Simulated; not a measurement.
# SiPb (model cell, started as layered BN type): phonon inputs changed

Which inputs matter for the phonons of SiPb (model cell, started as layered BN type), and which break the run?

Program: an electronic-structure code. Level of theory: DFT PBEsol, scalar-relativistic, plane waves, PAW. Results are calculated unless marked as measured.

The structure was built from a prototype and need not be the compound's stable phase.

**1. The starting structure**

The structure is hexagonal, space group P6_3/mmc (No. 194). The conventional cell has a = 4.784 Å, b = 4.784 Å, c = 5.798 Å, α = 90.00°, β = 90.00°, γ = 120.00°. Nearest to Pb lie 5 Si at 2.76 to 2.90 Å. Si has 5 Pb at 2.76 to 2.90 Å nearest. Farther neighbours are not listed.

**2. Zone-centre response**

The cell comes from relaxations at this level that are not shown. The zone centre comes first: it holds the modes that light can see, as far as symmetry allows. No field response is asked, since the mesh shows no gap.

input.yaml

```yaml
crystal:
  lattice:
    - [4.7844966383, 3.1807e-06, 0.0]
    - [-2.3922510737, 4.1434940427, 0.0]
    - [0.0, 0.0, 5.7978855877]
  atoms:
    - { symbol: Pb, position: [0.3333333333, 0.6666666667, 0.25] }
    - { symbol: Pb, position: [0.6666666667, 0.3333333333, 0.75] }
    - { symbol: Si, position: [0.6666666667, 0.3333333333, 0.25] }
    - { symbol: Si, position: [0.3333333333, 0.6666666667, 0.75] }
kpoints:
  mp_grid: { grid: [12, 12, 8] }
hamiltonian:
  xc: pbesol
scf:
  occupations: { method: methfessel_paxton, width: 0.2 }
output:
  eigenvalues: true
phonons:
  method: dfpt
```

Command:

```bash
$ dft run input.yaml --threads 4 --pin off --max-ram 7168MiB --backend cpu --events-out ev --progress --plain --runs-dir out
```

Numbers of over 12 decimals in the logs are rounded to 6 here.

Output:

```text
Engine: dft, x86_64-unknown-linux-gnu
Pseudopotentials: kind: paw
Pseudopotential: Pb, paw, valence charge 14, recommended cutoff 420 eV (normal), Pb.paw
Pseudopotential: Si, paw, valence charge 4, recommended cutoff 420 eV (normal), Si.paw
Functional definition: PBEsol
  exchange = pbesol_x
  correlation = pbesol_c
Crystal: 4 atoms, lattice volume = 114.940 Å³
Basis set: ecut = 420 eV, 2221 PW (Γ), exchange–correlation on 64×64×80 points (8 copies of the dense FFT grid, shifted against one another)
Bands: 22, of which v1, the nominal top of the filled ones, is band 18 counted from 1 (17 counted from 0)
Symmetry: 24 space group operations
k-points: 320 of 1152 (irreducible under 2 space group operations, time reversal used)
Non-local potential: Pb, projectors of the file, l = 0: 2, l = 1: 2, l = 2: 2, l = 3: 2
Non-local potential: Si, projectors of the file, l = 0: 2, l = 1: 2, l = 2: 2
PAW form: soft (Blöchl's): semilocal exchange-correlation on the pseudo side does not see the compensation charge
PAW frozen core: Pb, regenerated for the run's functional, and the local potential with it (the file was generated under x = pbe(κ = 0.804, μ = 0.219515), c = pbe(β = 0.066725))
PAW frozen core: Si, regenerated for the run's functional, and the local potential with it (the file was generated under x = pbe(κ = 0.804, μ = 0.219515), c = pbe(β = 0.066725))
PAW one-centre angular grid: Pb, 590 points (default); XC on 64 Gauss nodes
PAW one-centre angular grid: Si, 110 points (default); XC on 64 Gauss nodes
Initial density: superposition of atomic densities (neutral atoms: chi_scale 0, normalization atom), corrected by the library's trained network
Initial wavefunctions: pseudopotential atomic-orbital guess
Functional: x = pbesol(κ = 0.804, μ = 0.123457), c = pbesol(β = 0.046)
SCF iter   1: F=—  HF=-24750.407062 eV  |F-HF|=—  |Δ(HF+E_count)|=         —  Δρ=2.05e-3  dr2=7.61e-3  ethr=1.77e-3  ⟨swp⟩=6.4  Hψ=36262  notcnv=0
preconditioner: auto → LDOS  [metal: Δε(μ)=0.023 eV  Ē_g=13.521 eV  σ=0.200 eV  W_gap=0.10  n_scr=22 (ndim 8)  ℏωp=20.8 eV  f_vac=0.044  D(μ)=2.32/eV (n_scr^D=20)  β→1.0]
SCF iter   2: F=—  HF=-24750.404437 eV  |F-HF|=—  |Δ(HF+E_count)|=   2.62e-3  S|Δr|=    0.00e0  Δρ=5.28e-4  dr2=3.10e-4  ethr=2.11e-5  ⟨swp⟩=2.6  Hψ=15492  notcnv=0
SCF iter   3: F=—  HF=-24750.404496 eV  |F-HF|=—  |Δ(HF+E_count)|=   5.89e-5  S|Δr|=    0.00e0  Δρ=2.59e-4  dr2=6.83e-5  ethr=8.62e-7  ⟨swp⟩=2.0  Hψ=12852  notcnv=0
SCF iter   4: F=—  HF=-24750.404467 eV  |F-HF|=—  |Δ(HF+E_count)|=   2.91e-5  S|Δr|=    0.00e0  Δρ=4.24e-5  dr2=1.66e-6  ethr=1.90e-7  ⟨swp⟩=2.0  Hψ=12161  notcnv=0
SCF iter   5: F=—  HF=-24750.404467 eV  |F-HF|=—  |Δ(HF+E_count)|=   4.53e-7  S|Δr|=    0.00e0  Δρ=5.07e-6  dr2=2.70e-8  ethr=4.62e-9  ⟨swp⟩=2.0  Hψ=12948  notcnv=0
SCF iter   6: F=—  HF=-24750.404467 eV  |F-HF|=—  |Δ(HF+E_count)|=   2.03e-8  S|Δr|=    0.00e0  Δρ=6.75e-7  dr2=7.53e-10  ethr=7.50e-11  ⟨swp⟩=2.0  Hψ=9752  notcnv=0
SCF iter   7: F=—  HF=-24750.404467 eV  |F-HF|=—  |Δ(HF+E_count)|=  1.16e-10  S|Δr|=    0.00e0  Δρ=1.60e-7  dr2=3.55e-11  ethr=2.09e-12  ⟨swp⟩=2.0  Hψ=9571  notcnv=0
SCF iter   8: F=-24750.404467 eV  HF=-24750.404467 eV  |F-HF|=3.64e-12  |Δ(HF+E_count)|=  1.46e-11  S|Δr|=    0.00e0  Δρ=1.22e-8  dr2=8.08e-14  ethr=1.00e-12  ⟨swp⟩=7.1  Hψ=40313  notcnv=0
SCF 1 converged in 8 iterations: F = -24750.404467 eV  dr2 = 8.08e-14
  greatest PAW one-centre occupation: 0.978 electrons in one spin orbital (limit 2), on the Pb atom at site 1 (counted from 0), in its partial waves of l = 2
DFPT response loops at Γ: preconditioner auto → Kerker (q_TF=auto, 2.248 Å⁻¹) (partly filled bands, converged f_vac=0.043); β = 1.00, the filter's whole step (`scf.mixing.beta` (0.50) is not read by the response loops under this deck's `scf.mixing.preconditioner`; to damp them name `kerker` or `kerker_dos`, under which they read `scf.mixing.beta`, and type it under 1.00, their step now; both keys bind the ground state too); Broyden in place of MSR1
SCF converged after 8 iterations
Stability not checked: this state was not tested for a lower state beside it, because cold or Methfessel-Paxton smearing, or corrected tetrahedra, fill the levels in a way that the test cannot read (fill_not_monotonic; see scf.lower_state_search)
Free energy (F): -24750.404467 eV
Harris-Foulkes:  -24750.404467 eV  (|F-HF|=3.64e-12)
Internal energy: -24750.404302 eV  (E = F + TS)
E sigma→0 (E₀):  -24750.404425 eV
Entropy (-TS):   -0.000165 eV (-0.041 meV/atom)
Fermi energy:    7.111201 eV
--- Per-component energies (eV) ---
  E_band       = -151.113911
  E_kinetic    = 657.839728
  E_local      = -2714.109716  (includes V_loc(G=0)·N_el)
  E_nonlocal   = 756.471818
  E_hartree    = 1094.088075
  E_xc         = -544.280887
  E_vxc        = -355.388992  (∫ρ·V_xc dr)
  E_paw        = -21513.718175  (= ΣΔE_a)
  E_vpaw       = -684.103005  (= ΣTr[D̂ρ^β])
  E_aug_tail   = 0.000106  (compensation charges beyond the density's cutoff)
  E_ewald      = -2486.882605
  E_core_change = 0.187355  (= ΣΔE_core)
  E_smearing   = -0.000165  (= −TS)
  E_closure    = -0.000000  (closes the sum)
  Σ components = -24750.404467   (vs F -24750.404467, Δ=0.00e0)
--- Band table (eV; the first three rows and the last of 320) ---
  k-point 0: bands = [... 14 lower, 5.0059, 5.0059, 6.0490, 7.3337, 7.4747, 7.4747, 8.7931, 8.7931]
  k-point 1: bands = [... 14 lower, 5.0728, 5.0728, 5.4493, 7.3335, 7.3335, 8.0703, 8.8382, 8.8382]
  k-point 2: bands = [... 14 lower, 4.6063, 5.2702, 5.2702, 6.9627, 6.9627, 9.0009, 9.0009, 9.2344]
  k-point 319: bands = [... 14 lower, 4.2759, 4.2759, 8.1666, 8.1666, 8.6706, 8.6706, 10.1446, 10.1446]
--- Phonons (Γ-DFPT): 4 representative perturbations + reference, on 320 of 1152 k-points (Σ response iterations 12) ---
  k mesh reduced under 2 symmetry operations, with k and −k counted as one. Each operation leaves every solved perturbation unchanged. A smaller set is not used because it would not reduce the number of displacements times k-points to solve
  ASR residual: 1.797e-5 → 0.000e0 eV/Å²; symmetrization residual: 6.181e-5 eV/Å²
  ASR residual per site (eV/Å²): 1.80e-5 1.80e-5 5.85e-6 5.85e-6
  Γ frequencies (cm⁻¹): 0.00 0.00 0.00 27.59 32.79 32.79 166.69 176.86 239.02 239.02 250.66 250.66
  non-analytic LO–TO correction: not included (Born effective charges unavailable; polar crystals: no LO–TO splitting at Γ)
```

Wall time 44 s (4 threads of Intel Xeon 6975P-C (Granite Rapids), shared host); peak memory 3 GiB; 2.7 min of CPU time.

Reading the cycles: dr2 is the Hartree energy of the density residual (eV), the measure of convergence; HF is the Harris–Foulkes estimate of the energy, which meets the free energy F at convergence.

Numbers from this step:

| Item | Value |
| --- | --- |
| volume per atom | 28.74 Å³ |
| gap on the k-mesh | 0 eV |
| sum-rule residual before enforcement | 1.80e-5 eV/Å² |
| point group | 6/mmm |
| highest optical mode at the zone centre (no LO-TO term) | 250.7 cm⁻¹ |
| lowest optical zone-centre mode | 27.59 cm⁻¹ |

Patterns of degenerate modes are one choice out of their space. Modes at Γ, with each element's share of the kinetic energy:

| mode | frequency (cm⁻¹) | symmetry | Pb % | Si % |
| --- | --- | --- | --- | --- |
| 1 | 0.0 | acoustic | 88 | 12 |
| 2 | 0.0 | acoustic | 88 | 12 |
| 3 | 0.0 | acoustic | 88 | 12 |
| 4 | 27.6 | B1g | 88 | 12 |
| 5 | 32.8 | E2g | 89 | 11 |
| 6 | 32.8 | E2g | 89 | 11 |
| 7 | 166.7 | B1g | 12 | 88 |
| 8 | 176.9 | A2u | 12 | 88 |
| 9 | 239.0 | E1u | 12 | 88 |
| 10 | 239.0 | E1u | 12 | 88 |
| 11 | 250.7 | E2g | 11 | 89 |
| 12 | 250.7 | E2g | 11 | 89 |

Displacements in mode 4 (27.6 cm⁻¹), the largest set to 1:
```
Pb1  0.00  0.00 -0.99
Pb2  0.00  0.00  0.99
Si3  0.00  0.00  1.00
Si4  0.00  0.00 -1.00
```

Displacements in mode 9 (239.0 cm⁻¹), the largest set to 1:
```
Pb1  0.00 -0.14  0.00
Pb2  0.00 -0.14  0.00
Si3  0.00  1.00  0.00
Si4  0.00  1.00  0.00
```

Before it was imposed, the acoustic sum rule was missed by 1.8e-5 eV/Å². Small misses are needed for a sound result but don't prove that mesh and cutoff are converged. The lowest optical mode is real, 27.6 cm⁻¹.

**3. Phonons on a q mesh**

Stability and thermal properties need the whole zone. Linear response on a 3×3×2 q mesh gives force constants as far as a supercell of that size would.

input.yaml, as its differences from that of step 2:

```diff
@@ -20 +20,9 @@
   method: dfpt
+  qmesh: [3, 3, 2]
+  temperatures: { t_max: 1000, t_step: 50 }
+  qpath:
+    path:
+      - [[0.0, 0.0, 0.0], [0.5, 0.0, 0.0], [0.33333333, 0.33333333, 0.0], [0.0, 0.0, 0.0], [0.0, 0.0, 0.5], [0.5, 0.0, 0.5], [0.33333333, 0.33333333, 0.5], [0.0, 0.0, 0.5]]
+      - [[0.5, 0.0, 0.5], [0.5, 0.0, 0.0]]
+      - [[0.33333333, 0.33333333, 0.5], [0.33333333, 0.33333333, 0.0]]
+    npoints: 10
```

Output:

```text
Warning: phonons: the dynamical matrix that this run interpolates holds no multipole term above the dipole-dipole one, and a site of this crystal is no centre of inversion, so its interpolated transverse optical and acoustic branches and sound speeds can stay off near Gamma, and the density of states and the thermodynamics with them. What a run solves at a wave vector of phonons.qpoints, Gamma apart, where the deck admits one, is free of this, and under fd what a larger phonons.supercell samples
[...]
Crystal: 4 atoms, lattice volume = 114.940 Å³
Basis set: ecut = 420 eV, 2221 PW (Γ), exchange–correlation on 64×64×80 points (8 copies of the dense FFT grid, shifted against one another)
Bands: 22, of which v1, the nominal top of the filled ones, is band 18 counted from 1 (17 counted from 0)
Symmetry: 24 space group operations
k-points: 95 of 1152
[...]
SCF iter   1: F=—  HF=-24750.407296 eV  |F-HF|=—  |Δ(HF+E_count)|=         —  Δρ=2.04e-3  dr2=7.60e-3  ethr=1.77e-3  ⟨swp⟩=6.5  Hψ=10810  notcnv=0
[...]
SCF iter   8: F=-24750.404467 eV  HF=-24750.404467 eV  |F-HF|=1.46e-11  |Δ(HF+E_count)|=  2.55e-11  S|Δr|=    0.00e0  Δρ=1.13e-8  dr2=6.82e-14  ethr=1.00e-12  ⟨swp⟩=7.1  Hψ=11841  notcnv=0
SCF 1 converged in 8 iterations: F = -24750.404467 eV  dr2 = 6.82e-14
[...]
iter 1 solved again at ethr=3.32e-7 eV; its pass at ethr=3.10e-3 eV (dr2=1.20e-4 eV) is discarded
SCF iter   1: F=—  HF=-24750.404467 eV  |F-HF|=—  |Δ(HF+E_count)|=         —  Δρ=7.27e-7  dr2=4.32e-10  ethr=3.32e-7  ⟨swp⟩=3.2  Hψ=17322  notcnv=0
eigensolver tolerance schedule: the retry pair's looser diagonalisation over-reported the residual by 276808.39 of it (diagonalisation noise at an unbounded share of the residual, at the tolerance the schedule requests for it); recorded, not acted on — ethr = c·dr2/N_el stays at c = 1.0e-1
[...]
SCF iter   2: F=—  HF=-24750.404467 eV  |F-HF|=—  |Δ(HF+E_count)|=   6.15e-7  S|Δr|=    0.00e0  Δρ=1.06e-6  dr2=9.18e-10  ethr=1.20e-12  ⟨swp⟩=4.3  Hψ=7097  notcnv=0
[...]
SCF iter   6: F=-24750.404467 eV  HF=-24750.404467 eV  |F-HF|=3.64e-12  |Δ(HF+E_count)|=  3.64e-12  S|Δr|=    0.00e0  Δρ=7.01e-8  dr2=4.10e-12  ethr=1.00e-12  ⟨swp⟩=2.3  Hψ=5613  notcnv=0
SCF 2 converged in 6 iterations: F = -24750.404467 eV  dr2 = 4.10e-12
phonons: the bands overlap, so this run is a metal and interpolates without the dipole-dipole term. If the crystal is really an insulator or semiconductor, its LO-TO splitting is missing
NSCF: frozen V_eff on 95 k-points
[...]
DFPT response loops at q = (0, 0, 0) (fractional): preconditioner auto → Kerker (q_TF=auto, 2.248 Å⁻¹) (partly filled bands, converged f_vac=0.043); β = 1.00, the filter's whole step (`scf.mixing.beta` (0.50) is not read by the response loops under this deck's `scf.mixing.preconditioner`; to damp them name `kerker` or `kerker_dos`, under which they read `scf.mixing.beta`, and type it under 1.00, their step now; both keys bind the ground state too); Broyden in place of MSR1
[...]
SCF converged after 8 iterations
[...]
Free energy (F): -24750.404467 eV
[...]
Internal energy: -24750.404302 eV  (E = F + TS)
E sigma→0 (E₀):  -24750.404425 eV
Entropy (-TS):   -0.000165 eV (-0.041 meV/atom)
Fermi energy:    7.111201 eV
[...]
--- Band table (eV; the first three rows and the last of 95) ---
  k-point 0: bands = [... 14 lower, 5.0059, 5.0059, 6.0490, 7.3337, 7.4747, 7.4747, 8.7931, 8.7931]
  k-point 1: bands = [... 14 lower, 5.0728, 5.0728, 5.4493, 7.3335, 7.3335, 8.0703, 8.8382, 8.8382]
  k-point 2: bands = [... 14 lower, 4.6063, 5.2702, 5.2702, 6.9627, 6.9627, 9.0009, 9.0009, 9.2344]
  k-point 94: bands = [... 14 lower, 3.9671, 3.9671, 8.5130, 8.5130, 9.1935, 9.1935, 9.9800, 9.9800]
--- Phonons (Γ-DFPT): 4 representative perturbations + reference (Σ response iterations 12) ---
  ASR residual: 1.548e-5 → 0.000e0 eV/Å²; symmetrization residual: 6.995e-6 eV/Å²
  ASR residual per site (eV/Å²): 1.55e-5 1.55e-5 7.07e-6 7.07e-6
[...]
--- Phonons (arbitrary-q DFPT): 6 irreducible q on the 3×3×2 mesh ---
  q = [0.0000, 0.0000, 0.0000] (star 1, of the zone-centre solve; hermiticity 2.53e-6, symmetrization 1.72e-7): -0.00 -0.00 0.00 27.59 32.79 32.79 166.69 176.86 239.02 239.02 250.66 250.66
  q = [0.0000, 0.0000, -0.5000] (star 1, 4 solved perturbations in 930 linear systems a pass and spin channel, the states on 370 of 1152 k-point pairs; hermiticity 4.61e-6, symmetrization 4.94e-7): 9.24 9.24 9.24 9.24 64.68 64.68 157.53 157.53 236.47 236.47 236.47 236.47
[...]
sum rule: each row above includes the acoustic sum rule's correction from the zone centre's row sums; it moved no ω² by more than (0.26 cm⁻¹)²
  mesh force constants: q→R imaginary residual 1.51e-16; ASR residual 1.548e-5 → 0.000e0 eV/Å²; symmetrization residual 6.217e-15 eV/Å²
  interpolated dispersion: 93 rows × 12 modes
  density of states and harmonic sums: on the 15×15×12 q-mesh, interpolated from the force constants of a 3×3×2 supercell (no non-analytic term)
  largest difference from the sums on the solved wave vectors: F 5.95e-3 eV, S 1.57e-5 and C_V 9.80e-6 eV/K
  zero-point energy: 0.094072 eV/cell   skipped modes (ω ≤ 0): 25, of them read as no rigid motion or as one in doubt: 22 (5.185e-2 modes/cell left out, lowest -9.48 cm⁻¹)   left out of the sums: 4.41e-3 of the cell's modes: C_V's classical limit lies that fraction below 3 k_B per atom; for a crystal, a wire or a layer, F and S can be off by more, and a phonons.interpolated_qmesh denser along its periods is the remedy for the sampling
```

It took 6 min on 4 threads; peak memory 4.2 GiB.

Numbers from this step:

```yaml
sum_rule_residual_before_enforcement: 1.55e-5 eV/Å²
lowest_frequency_on_the_path: -10.95 cm⁻¹
highest_frequency_on_the_path_or_at_a_solved_wavevector: 252.6 cm⁻¹
lowest_mode_on_the_q_mesh_acoustic_modes_at_gamma_apart: 5.3 cm⁻¹
```

Frequencies (cm⁻¹) solved at each irreducible wavevector; negative means imaginary. Frequencies by wavevector, by row:

```csv
q in reciprocal lattice units,star,mode 1,mode 2,mode 3,mode 4,mode 10,mode 11,mode 12
0 0 0,1,0,0,0,27.6,239,250.7,250.7
0 0 -0.5,1,9.2,9.2,9.2,9.2,236.5,236.5,236.5
0 0.3333 0,6,5.3,24.7,28,35.3,230.2,235.6,242.1
0 0.3333 -0.5,6,18.9,18.9,60.6,60.6,225.8,233.3,233.3
0.3333 0.3333 0,2,27.2,37.5,37.5,42.9,202.6,237.7,252.6
0.3333 0.3333 -0.5,2,40.1,40.1,63.6,63.6,206.3,247,247
```

Symmetry leaves 6 wavevectors to solve. The lowest mode among them, the acoustic zeros apart, lies at q = (0, 0.333, 0) and is real, 5.3 cm⁻¹. Between them the interpolated path dips to 11i cm⁻¹.

**4. Test: Raman on, field off**

The change under test: Raman on, field off. Against the base run the input also has no q mesh and a cap on SCF iterations.

input.yaml, the sections that differ from step 3:

```yaml
scf:
  occupations: { method: methfessel_paxton, width: 0.2 }
  max_iter: 70
phonons:
  method: dfpt
  raman: true
  dielectric: false
# crystal, kpoints, hamiltonian, output: as in step 3
```

Output:

```text
Error: invalid value for `phonons.raman`: set without dielectric: true under method: dfpt — Raman tensors are formed of the response to a field; remove raman, or set dielectric: true
```

Elapsed: 0.02 s, on 4 threads; peak memory 0.045 GiB.

The input was rejected at the start.

The program's message: “Error: invalid value for `phonons.raman`: set without dielectric: true under method: dfpt — Raman tensors are formed of the response to a field; remove raman, or set dielectric: true”

The fault put into the input: Raman tensors without the field response.

(Continued in part 2 of 2.)

[Logs are printed without paths, hosts, clocks, repeated set-up lines and the standing remarks that a program may print on its own settings, such as how far it seeks lower states.]

[Hosts, paths, dates, database ids (printed as entryN), source tags and the programs' standing remarks are cut or masked in the printed files.]
